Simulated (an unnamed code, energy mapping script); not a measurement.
**TiBr2 monolayer: J from the energies of magnetic orders**

How strongly do the moments of TiBr2 monolayer couple under LDA+U (3.6 eV)? The plan is to run several orders and fit a Heisenberg model.

Main program and level: unnamed code; LDA with U = 3.6 eV on Ti d, ortho-atomic projectors, standard search for lower states, broyden mixing with step 0.4; plane waves, U on orthogonalised atomic orbitals unless named otherwise, collinear spin, no spin–orbit coupling.

Most raw output is cut from this account.

In doubt: warnings of the run leave room for a lower electronic state (steps 3, 4, 5, 6), so energies may not be the lowest and differences between runs may mislead.

### Step 1. The starting structure

The cell holds 3 atoms: 1 Ti and 2 Br. Its edges and angles: a = 3.629 Å, b = 3.629 Å, c = 18.246 Å, α = 90.0°, β = 90.0°, γ = 120.0°. It derives from TiBr2. one layer cut from the bulk crystal, unrelaxed, 15 A of vacuum. Vacuum lies along c.

A Hubbard U penalises fractional filling of the shell. It raises the cost of virtual hops to the neighbours, so couplings that rest on such hops usually weaken. Settings are also changed on purpose: standard search for lower states, broyden mixing with step 0.4.

### Step 2. A first run with parallel moments

One run in the crystal's own cell, under PBE with U = 2.7 eV on Ti d, ortho-atomic projectors, shows which elements keep a moment. Transition or f elements with 0.3 μB or more enter the spin model; moments induced on other atoms do not.

The input, input.yaml:

```yaml
crystal:
  lattice:
    - [3.62899989, 0.0, 0.0]
    - [-1.814499945, 3.142806095, 0.0]
    - [0.0, 0.0, 18.246]
  atoms:
    - { symbol: Ti, position: [0.0, 0.0, 0.5], spin: 1.0 }
    - { symbol: Br, position: [0.666666667, 0.333333333, 0.588951] }
    - { symbol: Br, position: [0.333333333, 0.666666667, 0.411049] }
magnetization:
  spin_polarized: true
kpoints:
  mp_grid: { grid: [8, 8, 1] }
hamiltonian:
  xc: pbe
  hubbard:
    sites: [{ species: Ti, l: d, u_eff: 2.7 }]
    projectors: ortho-atomic
scf:
  occupations: { method: fermi_dirac, width: 0.05 }
output:
  eigenvalues: true
```

Command:

```
$ dft run input.yaml --threads 4 --pin off --max-ram 8192MiB --backend cpu --events-out ev --progress --plain --runs-dir out
```

Run time: 9.1 s. Hardware: 4 threads of Arm Neoverse V1, shared host; peak memory 0.7 GiB.

Spin moment in the sphere by atom:

```csv
atom,spin moment in the sphere (μB)
Ti1,1.58
Br2,0.00
Br3,0.00
```

The run ends ferromagnetic; Ti carries the moments.

### Step 3. Run 1 (parallel; cell A, 6 atoms)

Each cell gets its own parallel run on the same mesh, so that most of the mesh error cancels in the differences.

The input, input.yaml:

```yaml
crystal:
  lattice:
    - [3.62899989, 0.0, 0.0]
    - [-3.62899989, 6.28561219, 0.0]
    - [0.0, 0.0, 18.246]
  atoms:
    - { symbol: Ti, position: [0.0, 0.0, 0.5], spin: 1.0 }
    - { symbol: Ti, position: [0.0, 0.5, 0.5], spin: 1.0 }
    - { symbol: Br, position: [0.666666667, 0.166666666, 0.588951] }
    - { symbol: Br, position: [0.666666667, 0.666666667, 0.588951] }
    - { symbol: Br, position: [0.333333333, 0.333333334, 0.411049] }
    - { symbol: Br, position: [0.333333333, 0.833333333, 0.411049] }
magnetization:
  spin_polarized: true
kpoints:
  mp_grid: { grid: [8, 4, 1] }
hamiltonian:
  xc: lda
  hubbard:
    sites: [{ species: Ti, l: d, u_eff: 3.6 }]
    projectors: ortho-atomic
scf:
  occupations: { method: fermi_dirac, width: 0.05 }
  lower_state_search: standard
  mixing: { algorithm: broyden, beta: 0.4 }
output:
  eigenvalues: true
```

Elapsed: 81 s, on 4 threads; peak memory 1.5 GiB; 5.2 min of CPU time.

Spin moment in the sphere by atom:

```
atom  spin moment in the sphere (μB)
 Ti1                           -1.55
 Ti2                            1.55
 Br3                            0.00
 Br4                            0.00
 Br5                            0.00
 Br6                            0.00
```

The run ends antiferromagnetic, not as typed: a moment turned or collapsed in the SCF or in the program's search for a lower state.

### Step 4. Run 2 (parallel; cell B, 9 atoms)

The parallel order again, as the reference for this cell.

input.yaml, the sections that differ from step 3:

```yaml
crystal:
  lattice:
    - [3.62899989, 0.0, 0.0]
    - [-5.443499835, 9.428418285, 0.0]
    - [0.0, 0.0, 18.246]
  atoms:
    - { symbol: Ti, position: [0.0, 0.0, 0.5], spin: 1.0 }
    - { symbol: Ti, position: [0.0, 0.333333333, 0.5], spin: 1.0 }
    - { symbol: Ti, position: [0.0, 0.666666667, 0.5], spin: 1.0 }
    - { symbol: Br, position: [0.666666667, 0.111111111, 0.588951] }
    - { symbol: Br, position: [0.666666667, 0.444444444, 0.588951] }
    - { symbol: Br, position: [0.666666667, 0.777777778, 0.588951] }
    - { symbol: Br, position: [0.333333333, 0.222222222, 0.411049] }
    - { symbol: Br, position: [0.333333333, 0.555555556, 0.411049] }
    - { symbol: Br, position: [0.333333333, 0.888888889, 0.411049] }
kpoints:
  mp_grid: { grid: [9, 3, 1] }
# magnetization, hamiltonian, scf, output: as in step 3
```

It took 4 min on 4 threads; peak memory 2.4 GiB; 16 min of CPU time.

Spin moment in the sphere by atom:

```
atom  spin moment in the sphere (μB)
 Ti1                           -1.55
 Ti2                            1.57
 Ti3                            1.57
 Br4                            0.00
 Br5                            0.00
 Br6                            0.00
 Br7                            0.00
 Br8                            0.00
 Br9                            0.00
```

The run ends ferrimagnetic, not as typed: a moment turned or collapsed in the SCF or in the program's search for a lower state.

### Step 5. Parallel start in cell C (9 atoms)

A new cell needs its own zero of energy.

This run holds the same structure in another cell (a 3.629 → 6.286 Å, γ 120.0 → 30.0°).

input.yaml, the sections that differ from step 4:

```yaml
crystal:
  lattice:
    - [0.0, 6.28561219, 0.0]
    - [-5.443499835, 9.428418285, 0.0]
    - [0.0, 0.0, 18.246]
  atoms:
    - { symbol: Ti, position: [0.0, 0.0, 0.5], spin: 1.0 }
    - { symbol: Ti, position: [0.0, 0.333333333, 0.5], spin: 1.0 }
    - { symbol: Ti, position: [0.0, 0.666666667, 0.5], spin: 1.0 }
    - { symbol: Br, position: [0.666666667, 0.666666666, 0.588951] }
    - { symbol: Br, position: [0.666666667, 0.0, 0.588951] }
    - { symbol: Br, position: [0.666666667, 0.333333333, 0.588951] }
    - { symbol: Br, position: [0.333333333, 0.0, 0.411049] }
    - { symbol: Br, position: [0.333333333, 0.333333334, 0.411049] }
    - { symbol: Br, position: [0.333333333, 0.666666667, 0.411049] }
kpoints:
  mp_grid: { grid: [8, 8, 1] }
# magnetization, hamiltonian, scf, output: as in step 4
```

Wall time 3.8 min (4 threads); peak memory 3.4 GiB; 15 min of CPU time.

The run ends ferrimagnetic, not as typed: a moment turned or collapsed in the SCF or in the program's search for a lower state.

### Step 6. Run 4 (parallel; cell D, 12 atoms)

input.yaml, the sections that differ from step 5:

```yaml
crystal:
  lattice:
    - [0.0, 6.28561219, 0.0]
    - [-7.25799978, 12.57122438, 0.0]
    - [0.0, 0.0, 18.246]
  atoms:
    - { symbol: Ti, position: [0.0, 0.0, 0.5], spin: 1.0 }
    - { symbol: Ti, position: [0.0, 0.25, 0.5], spin: 1.0 }
    - { symbol: Ti, position: [0.0, 0.5, 0.5], spin: 1.0 }
    - { symbol: Ti, position: [0.0, 0.75, 0.5], spin: 1.0 }
    - { symbol: Br, position: [0.666666667, 0.75, 0.588951] }
    - { symbol: Br, position: [0.666666667, 0.0, 0.588951] }
    - { symbol: Br, position: [0.666666667, 0.25, 0.588951] }
    - { symbol: Br, position: [0.666666667, 0.5, 0.588951] }
    - { symbol: Br, position: [0.333333333, 0.0, 0.411049] }
    - { symbol: Br, position: [0.333333333, 0.25, 0.411049] }
    - { symbol: Br, position: [0.333333333, 0.5, 0.411049] }
    - { symbol: Br, position: [0.333333333, 0.75, 0.411049] }
kpoints:
  mp_grid: { grid: [8, 4, 1] }
# magnetization, hamiltonian, scf, output: as in step 5
```

It took 9.7 min on 4 threads; peak memory 4.9 GiB; 38 min of CPU time.

The run ends antiferromagnetic, not as typed: a moment turned or collapsed in the SCF or in the program's search for a lower state.

### Step 7. The fit

Each energy difference is a sum of couplings weighted by the pairs that the order reverses. A few near shells are fitted to the differences by least squares. Energies are those extrapolated to zero occupation width, not the free energies F.

The orders that converged (zero: parallel moments in the same cell):

| order | atoms | energy (meV a magnetic atom) | moments (μB) | moments kept as typed |
| --- | --- | --- | --- | --- |
| parallel in cell A (typed; ended antiferromagnetic) | 6 | - | 1.55 | no |
| parallel in cell B (typed; ended ferrimagnetic) | 9 | - | 1.55 to 1.57 | no |
| parallel in cell C (typed; ended ferrimagnetic) | 9 | - | 1.54 to 1.56 | no |
| parallel in cell D (typed; ended antiferromagnetic) | 12 | - | 1.55 | no |

No pair of orders in one cell converged with its signs kept, so no coupling can be fitted.

### Step 8. Results

```
couplings : not obtained
```

**Reading.** Only parallel starts were run, since none kept its moments as typed; they end antiferromagnetic and ferrimagnetic.

3 further runs of the session are left out of this account and of its counts and ranges: runs hit by known faults of a program or its files, repeats, responses too ill-conditioned to give a U, cells squeezed past sense, harmless faults, or fits whose shells could not be counted again from the structure.

[Logs and program files are shortened in this print: banners, set-up blocks, solver, clock and traceback lines can be left out without a mark of their own.]

[Logs are printed without paths, hosts, clocks, repeated set-up lines and the standing remarks that a program may print on its own settings, such as how far it seeks lower states.]

[Hosts, paths, dates, database ids (printed as entryN), source tags and the programs' standing remarks are cut or masked in the printed files.]

[Where a cell is said to come from a database of computed structures, the database is the Materials Project.]
